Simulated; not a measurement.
# Electron–phonon scattering in Li2Re in the C11b ordering, part 2 of 5

Each step names its level of theory.

So far. Step 2 (Rough relaxation): The largest force is now 0.0074 eV/Å and the largest stress component 0.15 GPa. Step 3 (Relaxation): The largest force is now 4.5e-4 eV/Å and the largest stress component 0.0066 GPa.

The structure was built from a prototype and need not be the compound's stable phase.

### Step 4. Tight relaxation

Level of this step: DFT PBE, scalar-relativistic, plane waves, PAW.

Residual forces and stress shift phonon frequencies, so the cell is relaxed again, with tight thresholds and the mesh and smearing of this input.

Contents of input.yaml:

```yaml
crystal:
  lattice:
    - [2.55060986, 0.0, 1.2629e-06]
    - [0.0, 2.55060986, 1.2629e-06]
    - [1.2753014477, 1.2753014477, 7.033134647]
  atoms:
    - { symbol: Re, position: [0.0, 0.0, 0.0] }
    - { symbol: Li, position: [0.6547923332, 0.6547923332, 0.6904153337] }
    - { symbol: Li, position: [0.3452076668, 0.3452076668, 0.3095846663] }
kpoints:
  mp_grid: { grid: [12, 12, 12] }
hamiltonian:
  xc: pbe
scf:
  occupations: { method: methfessel_paxton, width: 0.2 }
output:
  forces: true
  stress: true
  eigenvalues: true
  write_density: true
  write_potential: true
  elf: true
  volumetric_format: npy
relax:
  adjacent_minimum: "off"
  f_tol: 0.001
  max_steps: 60
  cell: { stress_tol: 0.01 }
```

Run with:

```sh
$ dft run input.yaml --threads 4 --pin off --max-ram 8192MiB --backend cpu --events-out ev --progress --plain --runs-dir out
```

Numbers of over 12 decimals in the logs are rounded to 6 here.

Log:

```text
[the first part of the log is left out]
  E_vxc        = -329.521838  (∫ρ·V_xc dr)
  E_paw        = -8701.702294  (= ΣΔE_a)
  E_vpaw       = -169.572154  (= ΣTr[D̂ρ^β])
  E_aug_tail   = -0.000052  (compensation charges beyond the density's cutoff)
  E_ewald      = -1178.241251
  E_smearing   = 0.000062  (= −TS)
  E_closure    = 0.000000  (closes the sum)
  Σ components = -11276.758389   (vs F -11276.758389, Δ=0.00e0)
--- Forces (eV/Å), atoms counted from 1 ---
  atom   1  Re     0.00000000    -0.00000000     0.00000000
  atom   2  Li     0.00000000     0.00000000    -0.00038352
  atom   3  Li    -0.00000000    -0.00000000     0.00038352
  max |Σ_I F_I| component: 4.34e-19 eV/Å
--- Stress (GPa, compression-positive) ---
        0.001105      -0.000000       0.000000
       -0.000000       0.001105       0.000000
        0.000000       0.000000      -0.005274
  P = ⅓ Tr σ = -0.0010 GPa (-0.010 kbar)
--- Band table (eV; the first three rows and the last of 163) ---
[...]
--- Relaxed structure (3 steps of the walk, 3 accepted, 1 SCFs on fresh bases) ---
[...]
cell:  # Å, volume = 45.7685 Å³
    - [2.550551, -3.1264119775111796e-13, 1.2628596330614065e-6]
    - [-3.126411977511115e-13, 2.550551, 1.2628596330613934e-6]
    - [1.275272, 1.275272, 7.035566]
  atoms:
    - { symbol: Re, position: [0, 0, 0] }
    - { symbol: Li, position: [0.654767, 0.654767, 0.690467] }
    - { symbol: Li, position: [0.345233, 0.345233, 0.309533] }
```

The job ended after 5.4 s (4 threads of Arm Neoverse V2, shared host; peak memory 0.42 GiB; 20 s of CPU time).

Little changed from the start: no atom moved by 0.005 Å and no cell edge by 0.1 %.

Numbers from this step:

- pressure: -0.001021 GPa
- volume per atom: 15.26 Å³

ELF in the ac plane of the cell as run, not the conventional one, at fractional y = 0.345, with atoms of Li within 0.2 Å of it. It is the smooth field of the valence electrons, not physical close to the nuclei.

Values, 24 rows by 13 columns, each cell a mean:
```
0.47 0.45 0.34 0.24 0.22 0.27 0.36 0.39 0.32 0.23 0.22 0.29 0.41
0.36 0.36 0.30 0.23 0.22 0.27 0.35 0.40 0.35 0.27 0.22 0.24 0.30
0.29 0.29 0.28 0.26 0.26 0.30 0.37 0.41 0.39 0.33 0.28 0.26 0.27
0.35 0.36 0.35 0.35 0.34 0.35 0.37 0.38 0.38 0.37 0.35 0.34 0.35
0.46 0.47 0.47 0.45 0.41 0.35 0.28 0.23 0.22 0.24 0.30 0.37 0.43
0.47 0.52 0.52 0.49 0.39 0.24 0.13 0.08 0.07 0.08 0.13 0.22 0.36
0.37 0.47 0.49 0.45 0.32 0.16 0.07 0.04 0.04 0.04 0.05 0.09 0.21
0.29 0.41 0.45 0.43 0.32 0.18 0.08 0.04 0.03 0.03 0.04 0.07 0.15
0.32 0.42 0.47 0.47 0.40 0.29 0.17 0.10 0.06 0.06 0.07 0.11 0.19
0.46 0.52 0.55 0.56 0.54 0.48 0.40 0.31 0.25 0.23 0.24 0.29 0.37
0.58 0.60 0.62 0.62 0.62 0.60 0.57 0.54 0.50 0.49 0.49 0.51 0.55
0.61 0.59 0.57 0.56 0.56 0.57 0.60 0.61 0.62 0.62 0.63 0.62 0.62
0.47 0.37 0.29 0.25 0.25 0.29 0.38 0.47 0.55 0.59 0.61 0.59 0.55
0.17 0.06 0.03 0.03 0.04 0.03 0.05 0.11 0.25 0.39 0.46 0.44 0.33
0.04 0.02 0.11 0.36 0.48 0.38 0.15 0.03 0.05 0.16 0.29 0.29 0.16
0.04 0.02 0.49 0.96 0.98 0.99 0.80 0.25 0.01 0.06 0.14 0.22 0.09
0.07 0.01 0.40 0.91 0.98 0.97 0.95 0.44 0.01 0.06 0.13 0.27 0.15
0.18 0.05 0.06 0.33 0.62 0.69 0.54 0.17 0.03 0.07 0.24 0.38 0.34
0.42 0.26 0.12 0.07 0.08 0.09 0.07 0.06 0.09 0.23 0.40 0.48 0.49
0.49 0.44 0.36 0.26 0.20 0.16 0.17 0.21 0.29 0.39 0.46 0.50 0.50
0.42 0.41 0.38 0.37 0.36 0.36 0.36 0.36 0.37 0.38 0.40 0.42 0.43
0.35 0.33 0.31 0.32 0.35 0.39 0.41 0.38 0.34 0.32 0.32 0.33 0.35
0.39 0.34 0.28 0.25 0.28 0.35 0.40 0.38 0.31 0.26 0.26 0.31 0.37
0.48 0.43 0.32 0.24 0.24 0.31 0.39 0.38 0.30 0.23 0.24 0.33 0.44
```
Columns run along a (2.6 Å), rows up along c (7.3 Å). Atoms in or near the plane, at fractional coordinates: Li at (0.35, 0.31).

Valence density in the ac plane of the cell as run, not the conventional one, at fractional y = 0.345, with atoms of Li within 0.2 Å of it. It is the smooth field of the valence electrons, not physical close to the nuclei.

Ten steps, logarithmic in the rise over the least value, from '0' (0.1 e/Å³) to '9' (7.2 e/Å³), each cell a mean:
```
6654333333456
5554332223345
4443322222233
3332222222222
2222111111111
1111111111111
0000000011000
0000000000000
0000000000000
0000000000000
0000000000000
0000000000000
0000000000000
0000000000000
0024553000000
0158997400000
0158998510000
0125786410000
1111232111111
2211111111222
3222222222233
4333222223334
5543332233445
6654333333456
```
Columns run along a (2.6 Å), rows up along c (7.3 Å). Atoms in or near the plane, at fractional coordinates: Li at (0.35, 0.31).

Electrostatic potential energy in the ac plane of the cell as run, not the conventional one, at fractional y = 0.345, with atoms of Li within 0.2 Å of it. With pseudopotentials it is smooth inside the atoms' cores, unlike the true potential.

Ten even steps from '0' (-18 eV) to '9' (11 eV), each cell a mean:
```
0024689987531
2235789998753
6667889999877
8888999999998
9999999999999
9999998888899
9999998777889
9999998877889
9999999888889
9999999999999
9999999999999
9999999999999
9999999999999
9887778899999
8753235789999
8520000378998
8620000268898
9852101368999
9987656789999
9999999999999
8999999999998
7788999998877
3457899987654
0135789987531
```
Columns run along a (2.6 Å; values clipped at the 3rd and 97th percentile), rows up along c (7.3 Å). Atoms in or near the plane, at fractional coordinates: Li at (0.35, 0.31).

The largest force is now 3.8e-4 eV/Å and the largest stress component 0.0053 GPa, small enough for phonons.

### Step 5. Phonons by linear response: q 2×2×2, k 6×6×6

Before any scattering is computed, the phonons show whether the structure is a minimum.

Contents of input.yaml:

```yaml
crystal:
  lattice:
    - [2.5505506501, 0.0, 1.2629e-06]
    - [0.0, 2.5505506501, 1.2629e-06]
    - [1.2752718415, 1.2752718415, 7.0355655402]
  atoms:
    - { symbol: Re, position: [0.0, 0.0, 0.0] }
    - { symbol: Li, position: [0.6547665215, 0.6547665215, 0.690466957] }
    - { symbol: Li, position: [0.3452334785, 0.3452334785, 0.309533043] }
kpoints:
  mp_grid: { grid: [6, 6, 6] }
hamiltonian:
  xc: pbe
scf:
  occupations: { method: methfessel_paxton, width: 0.2 }
output:
  eigenvalues: true
phonons:
  method: dfpt
  qmesh: [2, 2, 2]
  temperatures: { t_max: 1000, t_step: 50 }
  qpath:
    path:
      - [[0.0, 0.0, 0.0], [0.5, 0.5, 0.5], [0.5, 0.5, 0.75], [0.5, 0.0, 0.5], [0.0, 0.0, 0.0], [0.0, 0.0, 0.5], [0.48357218, 0.0, 0.74178609]]
      - [[0.51642782, 0.0, 0.25821391], [0.0, 0.0, 0.0]]
      - [[0.5, 0.5, 0.5], [0.51642782, 0.48357218, 0.5]]
      - [[0.48357218, 0.48357218, 0.98357218], [0.0, 0.0, 0.5]]
    npoints: 10
```

Log:

```text
Warning: crystal.symmetry: narrowed to the stabiliser of the run's FFT grids — unitary ops 16 → 4. A phonons.method: dfpt run fills in the rows of the dynamical matrix that it does not solve by its symmetry operations, which is exact only for operations that map its FFT grids onto themselves: filled in by any other, the frequencies could depend on the order in which like atoms are typed, or, by more than the grids' own error, on where the crystal sits among the grids' points. Excluded: 12 operations. The run can therefore solve more perturbations, solve them on more k-points, or both, and cost more. [rest of the remark cut]
[...]
Crystal: 3 atoms, lattice volume = 45.769 Å³
Basis set: ecut = 420 eV, 891 PW (Γ), exchange–correlation on 36×36×100 points (8 copies of the dense FFT grid, shifted against one another)
Bands: 15, of which v1, the nominal top of the filled ones, is band 11 counted from 1 (10 counted from 0)
Symmetry: 16 space group operations
k-points: 68 of 216 (irreducible under 4 space group operations)
[...]
SCF iter   1: F=—  HF=-11276.800378 eV  |F-HF|=—  |Δ(HF+E_count)|=         —  Δρ=1.15e-2  dr2=3.04e-1  ethr=1.77e-3  ⟨swp⟩=4.7  Hψ=4610  notcnv=0
[...]
SCF iter   9: F=-11276.749822 eV  HF=-11276.749822 eV  |F-HF|=1.82e-12  |Δ(HF+E_count)|=  4.55e-11  S|Δr|=    0.00e0  Δρ=5.66e-8  dr2=6.33e-13  ethr=1.00e-12  ⟨swp⟩=5.6  Hψ=3961  notcnv=0
SCF 1 converged in 9 iterations: F = -11276.749822 eV  dr2 = 6.33e-13
[...]
phonons: the bands overlap, so this run is a metal and interpolates without the dipole-dipole term. If the crystal is really an insulator or semiconductor, its LO-TO splitting is missing
NSCF: frozen V_eff on 30 k-points
[...]
DFPT response loops at q = (0, 0, 0) (fractional): preconditioner auto → Kerker (q_TF=auto, 2.396 Å⁻¹) (partly filled bands, converged f_vac=0.000); β = 1.00, the filter's whole step (`scf.mixing.beta` (0.50) is not read by the response loops under this deck's `scf.mixing.preconditioner`; to damp them name `kerker` or `kerker_dos`, under which they read `scf.mixing.beta`, and type it under 1.00, their step now; both keys bind the ground state too); Broyden in place of MSR1
[...]
SCF converged after 9 iterations
Stability not checked: this state was not tested for a lower state beside it, because cold or Methfessel-Paxton smearing, or corrected tetrahedra, fill the levels in a way that the test cannot read (fill_not_monotonic; see scf.lower_state_search)
Free energy (F): -11276.749822 eV
[...]
Internal energy: -11276.747710 eV  (E = F + TS)
E sigma→0 (E₀):  -11276.749294 eV
Entropy (-TS):   -0.002112 eV (-0.704 meV/atom)
Fermi energy:    8.693140 eV
[...]
--- Band table (eV; the first three rows and the last of 68) ---
  k-point 0: bands = [... 7 lower, 3.6573, 5.1758, 7.1820, 7.4997, 10.6977, 10.6977, 12.5965, 14.8845]
  k-point 1: bands = [... 7 lower, 3.6573, 5.2358, 6.7020, 7.9921, 10.6979, 10.6979, 12.5965, 14.6532]
  k-point 2: bands = [... 7 lower, 3.6573, 5.4149, 6.1738, 8.4991, 10.6983, 10.6983, 12.5965, 14.2246]
  k-point 67: bands = [... 7 lower, 6.1728, 6.1865, 9.4565, 12.6641, 13.4453, 14.4143, 15.2828, 16.0984]
--- Phonons (Γ-DFPT): 4 representative perturbations + reference (Σ response iterations 12) ---
  ASR residual: 3.258e-5 → 0.000e0 eV/Å²; symmetrization residual: 6.600e-7 eV/Å²
  The last average, over the group as it would stand without the narrowing to the FFT grids, took up to 5.235e-7 eV/Å² of the zone centre's force constants
  ASR residual per site (eV/Å²): 3.26e-5 1.17e-5 1.17e-5
  Γ frequencies (cm⁻¹): 0.00 0.00 0.00 210.67 210.67 217.28 217.28 353.99 389.30
--- Phonons (arbitrary-q DFPT): 6 irreducible q on the 2×2×2 mesh ---
  q = [0.0000, 0.0000, 0.0000] (star 1, of the zone-centre solve; hermiticity 2.22e-7, symmetrization 2.30e-13, taken by the last average 8.80e-8): -0.00 -0.00 0.00 210.67 210.67 217.28 217.28 353.99 389.30
  q = [0.0000, 0.0000, -0.5000] (star 1, 4 solved perturbations in 360 linear systems a pass and spin channel, the states on 112 of 216 k-point pairs; hermiticity 1.52e-7, symmetrization 3.89e-13, taken by the last average 1.72e-7): 20.67 20.67 50.15 200.21 200.21 225.00 225.00 340.99 383.10
  q = [0.0000, -0.5000, 0.0000] (star 2, 6 solved perturbations on 112 of 216 k-point pairs; hermiticity 1.05e-7, symmetrization 5.28e-15, taken by the last average 3.06e-8): 43.41 84.98 153.58 154.18 163.67 346.15 356.17 426.19 467.77
[...]
sum rule: each row above includes the acoustic sum rule's correction from the zone centre's row sums; it moved no ω² by more than (0.68 cm⁻¹)²
  mesh force constants: q→R imaginary residual 6.50e-18; ASR residual 3.258e-5 → 0.000e0 eV/Å²; symmetrization residual 4.441e-15 eV/Å²
  interpolated dispersion: 94 rows × 9 modes
  density of states and harmonic sums: on the 24×24×10 q-mesh, interpolated from the force constants of a 2×2×2 supercell (no non-analytic term)
  largest difference from the sums on the solved wave vectors: F 1.90e-2 eV, S 5.13e-5 and C_V 3.22e-5 eV/K
  zero-point energy: 0.143511 eV/cell   skipped modes (ω ≤ 0): 3   left out of the sums: 5.79e-5 of the cell's modes: C_V's classical limit lies that fraction below 3 k_B per atom; for a crystal, a wire or a layer, F and S can be off by more, and a phonons.interpolated_qmesh denser along its periods is the remedy for the sampling
```

Elapsed: 37 s, on 4 threads; peak memory 0.52 GiB.

The column dr2 measures how far the density is from self-consistency, as an energy; F and HF (Harris–Foulkes) agree once it is small.

Numbers from this step:

| Quantity | Value |
| --- | --- |
| zero point energy | 0.1435 eV/cell |
| share of imaginary modes in the plain interpolation between solved wavevectors | 0 |
| highest frequency, solved or plainly interpolated | 467.8 cm⁻¹ |
| Debye temperature (second moment) | 537 K |

Solved on the 2×2×2 mesh alone; all other wavevectors are interpolated. The phonon branches at the labelled points (cm⁻¹):

| point | branch 1 | branch 2 | branch 3 | branch 4 | branch 5 | branch 6 | branch 7 | branch 8 | branch 9 |
| --- | --- | --- | --- | --- | --- | --- | --- | --- | --- |
| Γ | 0 | 0 | 0 | 211 | 211 | 217 | 217 | 354 | 389 |
| halfway | 92 | 94 | 120 | 328 | 344 | 345 | 348 | 349 | 369 |
| X | 113 | 144 | 153 | 326 | 328 | 445 | 449 | 460 | 462 |
| halfway | 120 | 144 | 148 | 326 | 328 | 446 | 448 | 461 | 462 |
| P | 135 | 135 | 144 | 326 | 328 | 447 | 447 | 461 | 461 |
| halfway | 100 | 118 | 144 | 337 | 338 | 342 | 342 | 441 | 461 |
| N | 43 | 85 | 154 | 154 | 164 | 346 | 356 | 426 | 468 |
| halfway | 22 | 60 | 114 | 184 | 194 | 331 | 350 | 360 | 381 |
| Γ | 0 | 0 | 0 | 211 | 211 | 217 | 217 | 354 | 389 |
| halfway | 14 | 14 | 35 | 204 | 204 | 222 | 222 | 348 | 386 |
| M | 21 | 21 | 50 | 200 | 200 | 225 | 225 | 341 | 383 |
| halfway | 26 | 63 | 110 | 182 | 198 | 325 | 341 | 363 | 371 |
| S | 43 | 85 | 153 | 155 | 163 | 346 | 356 | 425 | 468 |
| jump to S0 | 43 | 85 | 153 | 155 | 163 | 346 | 356 | 425 | 468 |
| halfway | 22 | 61 | 116 | 182 | 193 | 334 | 356 | 361 | 383 |
| Γ | 0 | 0 | 0 | 211 | 211 | 217 | 217 | 354 | 389 |
| jump to X | 113 | 144 | 153 | 326 | 328 | 445 | 449 | 460 | 462 |
| halfway | 113 | 144 | 153 | 326 | 328 | 445 | 449 | 460 | 462 |
| R | 113 | 144 | 153 | 326 | 329 | 445 | 448 | 460 | 461 |
| jump to G | 113 | 144 | 153 | 326 | 329 | 445 | 448 | 460 | 461 |
| halfway | 89 | 95 | 114 | 325 | 333 | 333 | 350 | 352 | 360 |
| M | 21 | 21 | 50 | 200 | 200 | 225 | 225 | 341 | 383 |

The phonon branches as a text plot (rows in cm⁻¹; labels by their first letter):

```
    458 |         *************              ***      **
    439 |        ****** ****                    *     ***
    419 |       **     *    ***             ****        **
    400 |      **      *       *           *    **       *
    380 |***** *        *      ************ *    *****    *  ****
    361 |***  **           ****** ***     ******* ****    ***
    341 |   ******     ***********   **************     *********
    322 |    **  ******         **        *        *  ***  **
    302 |    *           *       *                 *        *
    283 |   *                            *                  **
    263 |   *                           **                   *
    244 |  *              *       *                 *         *
    224 |**                        ******            *        ***
    205 |*                 *     **********        ***         **
    185 |                      ***       ****   ****
    166 |                   ****            ******
    146 |       ***************              ****     ****
    127 |     ****  *****      *           **    *      ***
    107 |    * *****    ***     *         *       **  *******
     88 |   ***          * ****  *           ***           ***
     68 |  ***            **   **        ****   ***         **
     49 |  **               **   **   ****   ***   **         ***
     29 | **                  *** ** ********   *** **         **
     10 |**                      *****             ***
         Γ         X P      N       Γ  M     S|S     R|G        M
```

Lowest modes at the softest wavevector of the mesh. Modes at q = (0.000, 0.000, 0.500), with each element's share of the kinetic energy:

```
mode  frequency (cm⁻¹)  Re %  Li %
   1              20.7    95     5
   2              20.7    95     5
   3              50.2    96     4
   4             200.2     0   100
   5             200.2     0   100
   6             225.0     5    95
```

Displacements in mode 1 (20.7 cm⁻¹), the largest set to 1, in the home cell:
```
Re1  1.00  0.51  0.00
Li2 -0.86 -0.44  0.00
Li3  0.86  0.44  0.00
```

Displacements in mode 6 (225.0 cm⁻¹), the largest set to 1, in the home cell:
```
Re1  0.00 -0.06  0.00
Li2 -0.01 -1.00  0.00
Li3  0.01  1.00  0.00
```

Among the solved wavevectors the lowest mode, translations apart, is 20.7 cm⁻¹, so these are real on this k mesh.

[end of part 2 of 5]

[Logs are printed without paths, hosts, clocks, repeated set-up lines and the standing remarks that a program may print on its own settings, such as how far it seeks lower states.]

[Hosts, paths, dates, database ids (printed as entryN), source tags and the programs' standing remarks are cut or masked in the printed files.]
